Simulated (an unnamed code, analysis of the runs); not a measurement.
# From contact to tunnelling in a linear Bi chain

Wanted: the passage from contact to tunnelling in a linear Bi chain.

Calculated with the unnamed code; DFT PBEsol, plane waves, PAW; relaxation of a chain's period, in the first sound run; inputs show where later runs differ.

Report form: the programs' logs are mostly left out.

### 1. Set-up

The cell holds 1 atom: 1 Bi. Its edges and angles: a = 7.500 Å, b = 7.500 Å, c = 2.753 Å, α = 90.0°, β = 90.0°, γ = 90.0°. Vacuum lies along a and b. The structure's axis is c.

Structure file:

```cif
data_structure
_symmetry_space_group_name_H-M 'P 1'
_symmetry_Int_Tables_number 1
_cell_length_a 7.5000
_cell_length_b 7.5000
_cell_length_c 2.7528
_cell_angle_alpha 90.000
_cell_angle_beta 90.000
_cell_angle_gamma 90.000
_cell_volume 154.84
loop_
_atom_site_label
_atom_site_type_symbol
_atom_site_fract_x
_atom_site_fract_y
_atom_site_fract_z
_atom_site_occupancy
Bi1 Bi 0.50000 0.50000 0.00000 1
```

### 2. Relaxation of atoms and period

Band widths follow the bond lengths, so the chain is relaxed first. The atoms and the third cell vector are free; the box across stays fixed as vacuum. Moments are seeded so that a magnetic state can form if it lies lower. A Fermi-Dirac smearing is set since the result may be a metal. The pressure printed is a third of the stress's trace over the whole box, vacuum included; only the stress along the axis is relaxed.

Contents of input.yaml:

```yaml
crystal:
  lattice:
    - [7.5, 0.0, 0.0]
    - [0.0, 7.5, 0.0]
    - [0.0, 0.0, 2.7528]
  atoms:
    - { symbol: Bi, position: [0.5, 0.5, 0.0], spin: 0.5 }
magnetization:
  spin_polarized: true
kpoints:
  mp_grid: { grid: [1, 1, 30] }
scf:
  occupations: { method: fermi_dirac, width: 0.05 }
hamiltonian:
  xc: pbesol
relax:
  cell: { fix: [a, b, alpha, beta, gamma] }
  max_steps: 60
```

Command:

```bash
> dft run input.yaml --threads 4 --pin off --max-ram 8192MiB --backend cpu --events-out ev --progress --plain --runs-dir out
```

Elapsed: 5.2 s, on 4 threads of Arm Neoverse V2, shared host; peak memory 0.4 GiB; 18 s of CPU time.

The steps of the relaxation:

```csv
step,energy less that of the first step (eV),largest force component (eV/Å),pressure (GPa),volume (Å³)
1,0.0000,0.0000,0.83,154.84
2,-0.0187,0.0000,-0.04,160.13
3,-0.0218,0.0000,0.13,158.85
4,-0.0219,0.0000,0.17,158.61
5*,-0.0220,0.0000,0.17,158.61
```

Relaxation steps marked * repeat the geometry before them on a plane-wave basis chosen anew for their cell, so energy and pressure can jump there.

```csv
cell as run,before,after,change
c (Å),2.753,2.820,+2.4 %
```

The relaxed structure:

```
Bi
1.0
     7.50000    0.00000    0.00000
     0.00000    7.50000    0.00000
     0.00000    0.00000    2.81965
Bi
1
Direct
  0.50000 0.50000 0.00000
```

This step gave:

- energy at zero smearing: -12240.6505 eV
- cell length along the wire: 2.820 Å

The cell's length comes to 2.820 Å with no moment.

### 3. The perfect wire

This step: DFT PBEsol, plane waves, PAW; channels and complex bands of a perfect chain (unnamed code).

At the relaxed period the Bloch states of the perfect chain are found at each energy: those that move forward count the open channels, and those that decay describe how a disturbance dies away inside the wire itself. An energy step of 0.035 eV is under the 0.039 eV that the program asks for its thermal average at 300 K.

input.yaml, the sections that differ from step 2:

```yaml
crystal:
  lattice:
    - [7.5, 0.0, 0.0]
    - [0.0, 7.5, 0.0]
    - [0.0, 0.0, 2.8196518413]
  atoms:
    - { symbol: Bi, position: [0.5, 0.5, 0.0] }
kpoints:
  mp_grid: { grid: [1, 1, 29] }
output:
  transmission:
    e_range: [-2, 2]
    de: 0.035
    kmesh: [1, 1]
    reduced_basis: true
    leads: [[0, 0]]
# scf, hamiltonian: as in step 2
# magnetization: removed
# relax: removed
```

It took 6.6 s on 4 threads; peak memory 0.41 GiB.

Numbers from this step:

```yaml
energy_at_zero_smearing: -12240.6323 eV
channels_at_the_energy_nearest_the_fermi_level_one_spin: 3
conductance_of_the_lead_as_this_run_defines_it: 3.000 G₀
band_gap: 0 eV
```

The open channels of the lead, one spin by energy, zero at the Fermi level:

```csv
energy (eV),"open channels of the lead, one spin"
-2.000,1
-1.895,1
-1.790,1
-1.685,1
-1.615,1
-1.510,3
-1.405,3
-1.300,3
-1.195,3
-1.090,3
-0.985,3
-0.915,3
-0.810,3
-0.705,3
-0.600,3
-0.495,3
-0.390,3
-0.285,3
-0.215,3
-0.110,3
-0.005,3
0.100,3
0.205,3
0.310,3
0.415,3
0.485,3
0.590,3
0.695,3
0.800,3
0.905,3
1.010,3
1.115,3
1.185,3
1.290,3
1.395,3
1.500,3
1.605,3
1.710,3
1.815,3
1.885,3
```

The slowest values at each energy, most degenerate partners merged, listed up to 1.5 1/Å. Table of Im kz of the slowest decaying states by energy, zero at the Fermi level:

```csv
energy (eV),decay 1 (Å⁻¹),decay 2 (Å⁻¹),decay 3 (Å⁻¹),decay 4 (Å⁻¹)
-2.000,0.291,1.17,1.34,1.41
-1.790,0.198,1.15,1.31,1.39
-1.615,0.0231,1.13,1.30,1.38
-1.405,1.10,1.27,1.36,1.43
-1.195,1.07,1.25,1.35,1.41
-0.985,1.05,1.23,1.33,1.39
-0.810,1.02,1.21,1.31,1.37
-0.600,0.996,1.18,1.30,1.35
-0.390,0.967,1.16,1.28,1.33
-0.215,0.942,1.14,1.26,1.31
-0.005,0.911,1.11,1.24,1.29
0.205,0.879,1.09,1.23,1.27
0.415,0.846,1.06,1.21,1.24
0.590,0.817,1.04,1.19,1.22
0.800,0.782,1.01,1.17,1.20
1.010,0.744,0.984,1.15,1.17
1.185,0.712,0.959,1.13,1.15
1.395,0.670,0.929,1.11,1.13
1.605,0.626,0.898,1.09,1.10
1.815,0.579,0.866,1.07,1.07
```

By hand: the program gives 4.1323 × 10^14 S/m² over the cell's cross-section of 56.25 Å² = 5.625 × 10^-19 m², so one cell conducts 2.324 × 10^-4 S. Divided by G0 = 2e²/h = 7.748 × 10^-5 S this is 3.00 G0, a resistance of 4.30 kΩ.

At the computed energy nearest the Fermi level there are 3 channels a spin, and the thermal average gives 3.00 G₀.

### 4. The open system, stretch of the bond -0.2 Å

This step: DFT PBEsol, plane waves, PAW; transmission of a junction in a chain (unnamed code).

System of this step: linear Bi chain. The cell holds 12 atoms: 12 Bi. Cell: a = 7.500 Å, b = 7.500 Å, c = 33.636 Å, α = 90.0°, β = 90.0°, γ = 90.0°. Vacuum lies along a and b. The structure's axis is c.

The cell is now read as a scatterer between two semi-infinite leads, named by two sites one period apart. The scattering states in its self-consistent potential are matched to the leads' states at each energy. One point across is taken, as for a wire in vacuum.

Contents of input.yaml:

```yaml
crystal:
  lattice:
    - [7.5, 0.0, 0.0]
    - [0.0, 7.5, 0.0]
    - [0.0, 0.0, 33.6358220959]
  atoms:
    - { symbol: Bi, position: [0.5, 0.5, 0.0] }
    - { symbol: Bi, position: [0.5, 0.5, 0.083828837] }
    - { symbol: Bi, position: [0.5, 0.5, 0.167657674] }
    - { symbol: Bi, position: [0.5, 0.5, 0.25148651] }
    - { symbol: Bi, position: [0.5, 0.5, 0.335315347] }
    - { symbol: Bi, position: [0.5, 0.5, 0.419144184] }
    - { symbol: Bi, position: [0.5, 0.5, 0.497026979] }
    - { symbol: Bi, position: [0.5, 0.5, 0.580855816] }
    - { symbol: Bi, position: [0.5, 0.5, 0.664684653] }
    - { symbol: Bi, position: [0.5, 0.5, 0.74851349] }
    - { symbol: Bi, position: [0.5, 0.5, 0.832342326] }
    - { symbol: Bi, position: [0.5, 0.5, 0.916171163] }
kpoints:
  mp_grid: { grid: [1, 1, 4] }
scf:
  occupations: { method: fermi_dirac, width: 0.05 }
hamiltonian:
  xc: pbesol
output:
  transmission:
    e_range: [-2, 2]
    de: 0.035
    kmesh: [1, 1]
    reduced_basis: true
    leads: [[11, 0]]
  dos: { projected: true, e_range: [-4, 3] }
  write_potential: true
  write_density: true
  volumetric_format: npy
```

The job ended after 33 s (4 threads; peak memory 3.1 GiB; 2 min of CPU time).

This step gave:

* energy at zero smearing: -146887.5328 eV
* transmission at the energy nearest the Fermi level, one spin: 2.929
* step of the lead's Hamiltonian: 12 meV
* conductance of the junction: 2.929 G₀

Transmission, one spin against energy, zero at the Fermi level:

energy (eV), transmission, one spin and a bar from the least value:
```
    -2.00       0.98 
    -1.90       0.98 
    -1.79       0.98 
    -1.69       0.98 
    -1.58       1.68 ###########
    -1.48       2.27 ####################
    -1.37       2.50 #######################
    -1.23       2.66 ##########################
    -1.12       2.73 ###########################
    -1.02       2.76 ###########################
    -0.92       2.78 ############################
    -0.81       2.79 ############################
    -0.70       2.81 ############################
    -0.60       2.83 ############################
    -0.49       2.85 #############################
    -0.39       2.88 #############################
    -0.28       2.90 ##############################
    -0.18       2.92 ##############################
    -0.07       2.93 ##############################
    -0.01       2.93 ##############################
     0.07       2.93 ##############################
     0.10       2.93 ##############################
     0.17       2.93 ##############################
     0.28       2.93 ##############################
     0.38       2.92 ##############################
     0.48       2.91 ##############################
     0.59       2.91 ##############################
     0.69       2.90 ##############################
     0.80       2.90 #############################
     0.91       2.90 #############################
     1.01       2.90 #############################
     1.11       2.89 #############################
     1.22       2.89 #############################
     1.36       2.88 #############################
     1.47       2.86 #############################
     1.57       2.84 #############################
     1.68       2.80 ############################
     1.78       2.72 ###########################
     1.89       2.47 #######################
     1.99       0.98
```

Open channels of the lead, one spin against energy, zero at the Fermi level:

```csv
energy (eV),"open channels of the lead, one spin"
-2.000,1
-1.895,1
-1.790,1
-1.685,1
-1.615,3
-1.510,3
-1.405,3
-1.300,3
-1.195,3
-1.090,3
-0.985,3
-0.915,3
-0.810,3
-0.705,3
-0.600,3
-0.495,3
-0.390,3
-0.285,3
-0.215,3
-0.110,3
-0.005,3
0.100,3
0.205,3
0.310,3
0.415,3
0.485,3
0.590,3
0.695,3
0.800,3
0.905,3
1.010,3
1.115,3
1.185,3
1.290,3
1.395,3
1.500,3
1.605,3
1.710,3
1.815,3
1.885,3
```

Projected DOS an atom over height of the atomic layer and energy from the Fermi level. Layers: Bi Bi Bi Bi Bi Bi Bi Bi Bi Bi Bi Bi (hydrogen named only where alone); broadened by a Gaussian of 0.15 eV, since few k-points sample the long cell.

Ten even steps from '_' (0.11 states/eV) to '@' (2.66 states/eV), each cell a mean:
```
----==--::::::::--==----
::::--::::::::::::--::::
--..::--::::::::--::..--
--::::--::::::::--::::--
::--..::--....--::..--::
::--::::--::::--::::--::
------::==::::==::------
--::--::--::::--::--::--
----==--==::::==--==----
--==::====::::====::==--
++====**==----==**====++
####%%##========##%%####
******++++@@@@++++******
......::--****--::......
________________________
________________________
________________________
________________________
________________________
________________________
________________________
__........::::........__
```
Columns: height of the atomic layer (Å) from 2.8e-9 to 30.8; rows upwards: energy from the Fermi level (eV) from -3.98 to 1.47.

By hand: the program gives 4.0347 × 10^14 S/m² over the cell's cross-section of 56.25 Å² = 5.625 × 10^-19 m², so one cell conducts 2.270 × 10^-4 S. Divided by G0 = 2e²/h = 7.748 × 10^-5 S this is 2.93 G0, a resistance of 4.41 kΩ.

The conductance is 2.93 G₀, with 3 channels a spin open in the lead. The lead's Hamiltonian steps by 12.0 meV, which the program lets pass, though it counts in the error estimate.

### 5. Transmission between the leads, stretch of the bond 0.3 Å

The bond is now opened by 0.3 Å, the other bonds kept.

The cell differs from the one that the last finished run ended in (c 33.636 → 34.136 Å).

input.yaml, the sections that differ from step 4:

```yaml
crystal:
  lattice:
    - [7.5, 0.0, 0.0]
    - [0.0, 7.5, 0.0]
    - [0.0, 0.0, 34.1358220959]
  atoms:
    - { symbol: Bi, position: [0.5, 0.5, 0.0] }
    - { symbol: Bi, position: [0.5, 0.5, 0.082600965] }
    - { symbol: Bi, position: [0.5, 0.5, 0.16520193] }
    - { symbol: Bi, position: [0.5, 0.5, 0.247802895] }
    - { symbol: Bi, position: [0.5, 0.5, 0.330403859] }
    - { symbol: Bi, position: [0.5, 0.5, 0.413004824] }
    - { symbol: Bi, position: [0.5, 0.5, 0.504394211] }
    - { symbol: Bi, position: [0.5, 0.5, 0.586995176] }
    - { symbol: Bi, position: [0.5, 0.5, 0.669596141] }
    - { symbol: Bi, position: [0.5, 0.5, 0.752197105] }
    - { symbol: Bi, position: [0.5, 0.5, 0.83479807] }
    - { symbol: Bi, position: [0.5, 0.5, 0.917399035] }
# kpoints, scf, hamiltonian, output: as in step 4
```

The job ended after 35 s (4 threads; peak memory 3.2 GiB; 2.1 min of CPU time).

This step gave:

| Quantity | Value |
| --- | --- |
| energy at zero smearing | -146887.5924 eV |
| transmission at the energy nearest the Fermi level, one spin | 2.789 |
| step of the lead's Hamiltonian | 13.1 meV |
| conductance of the junction | 2.789 G₀ |

Transmission, one spin against energy, zero at the Fermi level:

```csv
energy (eV),"transmission, one spin"
-2.000,0.939
-1.895,0.941
-1.790,0.943
-1.685,0.945
-1.615,0.946
-1.510,1.51
-1.405,1.87
-1.300,2.09
-1.195,2.26
-1.090,2.39
-0.985,2.46
-0.915,2.49
-0.810,2.52
-0.705,2.55
-0.600,2.58
-0.495,2.62
-0.390,2.67
-0.285,2.71
-0.215,2.74
-0.110,2.77
-0.005,2.79
0.100,2.80
0.135,2.80
0.205,2.80
0.310,2.79
0.415,2.78
0.485,2.77
0.590,2.76
0.695,2.75
0.800,2.74
0.905,2.74
1.010,2.74
1.115,2.73
1.185,2.73
1.290,2.71
1.395,2.69
1.500,2.65
1.605,2.60
1.710,2.51
1.815,2.36
1.885,2.13
```

Projected DOS an atom over height of the atomic layer and energy from the Fermi level. Layers: Bi Bi Bi Bi Bi Bi Bi Bi Bi Bi Bi Bi (hydrogen named only where alone); broadened by a Gaussian of 0.15 eV, since few k-points sample the long cell.

Values in states/eV, 22 rows by 12 columns, each cell a mean:
```
1.07 0.82 0.72 1.05 1.22 1.05 1.05 1.22 1.05 0.72 0.82 1.07
0.98 0.87 0.67 0.83 1.06 1.03 1.03 1.06 0.83 0.67 0.87 0.98
0.59 1.06 0.72 0.54 0.87 0.94 0.94 0.87 0.54 0.72 1.06 0.59
0.79 0.91 0.91 0.71 0.84 1.06 1.06 0.84 0.71 0.91 0.91 0.79
0.93 0.52 1.09 0.72 0.68 1.09 1.09 0.68 0.72 1.09 0.52 0.93
0.86 0.80 0.84 0.93 0.65 1.12 1.12 0.65 0.93 0.84 0.80 0.86
0.96 1.08 0.83 1.22 0.71 1.34 1.34 0.71 1.22 0.83 1.08 0.96
0.88 0.98 0.74 1.14 0.58 1.26 1.26 0.58 1.14 0.74 0.98 0.88
1.13 0.95 1.19 1.08 0.87 1.47 1.47 0.87 1.08 1.19 0.95 1.13
1.16 1.04 1.47 0.76 1.28 1.52 1.52 1.28 0.76 1.47 1.04 1.16
1.40 1.72 1.36 1.17 2.06 1.78 1.78 2.06 1.17 1.36 1.72 1.40
2.15 2.02 2.04 2.45 2.64 1.65 1.65 2.64 2.45 2.04 2.02 2.15
1.71 1.80 1.87 1.71 1.34 0.78 0.78 1.34 1.71 1.87 1.80 1.71
0.43 0.41 0.38 0.33 0.27 0.21 0.21 0.27 0.33 0.38 0.41 0.43
0.22 0.14 0.12 0.20 0.22 0.17 0.17 0.22 0.20 0.12 0.14 0.22
0.25 0.17 0.13 0.18 0.23 0.25 0.25 0.23 0.18 0.13 0.17 0.25
0.21 0.15 0.10 0.12 0.19 0.25 0.25 0.19 0.12 0.10 0.15 0.21
0.11 0.14 0.18 0.20 0.18 0.15 0.15 0.18 0.20 0.18 0.14 0.11
0.13 0.21 0.30 0.35 0.31 0.26 0.26 0.31 0.35 0.30 0.21 0.13
0.18 0.22 0.28 0.32 0.31 0.31 0.31 0.31 0.32 0.28 0.22 0.18
0.48 0.46 0.42 0.36 0.29 0.25 0.25 0.29 0.36 0.42 0.46 0.48
0.40 0.38 0.34 0.29 0.22 0.20 0.20 0.22 0.29 0.34 0.38 0.40
```
Columns: height of the atomic layer (Å) from 2.8e-9 to 31.3 (not evenly spaced); rows upwards: energy from the Fermi level (eV) from -3.98 to 1.47.

The conductance is 2.79 G₀, with 3 channels a spin open in the lead. The conductance is 0.95 times that of the last run that gave one. The lead's Hamiltonian steps by 13.1 meV, which the program lets pass, though it counts in the error estimate.

### 6. Conductance and thermopower from T(E)

This step: Landauer integrals over the computed T(E), interpolated linearly between its energies (analysis of the runs above).

Conductance and thermopower are moments of T(E) over the thermal window; sliding the window along E stands for a gate that leaves T(E) rigid.

This step gave:

| Quantity | Value |
| --- | --- |
| conductance at 300 K, interpolated from T(E) | 2.789 G₀ |
| thermopower at 300 K | -0.3343 μV/K |
| Lorenz number over L0 | 0.9981 |

T(E) held rigid; rough near sharp steps of T(E). Table of conductance at 300 K by shift of the leads' level:

```csv
shift of the leads' level (eV),conductance at 300 K (G₀)
-1.65,0.974
-1.55,1.29
-1.40,1.87
-1.30,2.09
-1.20,2.25
-1.10,2.37
-0.95,2.47
-0.85,2.51
-0.75,2.54
-0.65,2.56
-0.50,2.62
-0.40,2.66
-0.30,2.70
-0.15,2.76
-0.05,2.78
0.05,2.79
0.15,2.80
0.30,2.79
0.40,2.78
0.50,2.77
0.65,2.75
0.75,2.74
0.85,2.74
0.95,2.74
1.10,2.73
1.20,2.72
1.30,2.71
1.40,2.69
1.55,2.63
1.65,2.56
```

T(E) held rigid; rough near sharp steps of T(E). The thermopower at 300 K by shift of the leads' level:

```csv
shift of the leads' level (eV),thermopower at 300 K (μV/K)
-1.6,-21.6
-1.4,-10.4
-1.2,-4.62
-1.0,-1.81
-0.8,-0.763
-0.6,-0.982
-0.4,-1.20
-0.2,-0.886
0.0,-0.334
0.2,0.108
0.4,0.307
0.6,0.258
0.8,0.110
1.0,0.0742
1.2,0.279
1.4,0.783
1.6,1.85
```

The two levels move by half the bias each and T(E) is held rigid. Current from the zero-bias T(E) against bias:

```csv
bias (V),current from the zero-bias T(E) (μA)
0.000,0
0.100,21.6
0.200,43.2
0.300,64.7
0.400,86.2
0.500,108
0.600,129
0.700,150
0.800,171
0.900,192
1.000,213
1.100,234
1.200,255
1.300,275
1.400,296
1.500,316
1.600,337
1.700,357
1.800,378
1.900,398
2.000,418
```

By hand, Mott's formula: S = −(π²k²T/3e) d ln T/dE, and π²k²T/3e = 7.33 μV/K × eV at 300 K. The computed T is 2.78 at -0.075 eV and 2.80 at +0.065 eV, so d ln T/dE ≈ 0.0472 per eV and S ≈ -0.346 μV/K, against -0.334 from the integrals.

The thermopower is -0.334 μV/K. The Lorenz ratio is 1.00, where the Wiedemann-Franz law gives 1. Moving the level by up to 0.1 eV either way gives -0.61 to -0.088 μV/K.

(Continued in part 2 of 3.)

[Logs are printed without paths, hosts, clocks, repeated set-up lines and the standing remarks that a program may print on its own settings, such as how far it seeks lower states.]

[Hosts, paths, dates, database ids (printed as entryN), source tags and the programs' standing remarks are cut or masked in the printed files.]
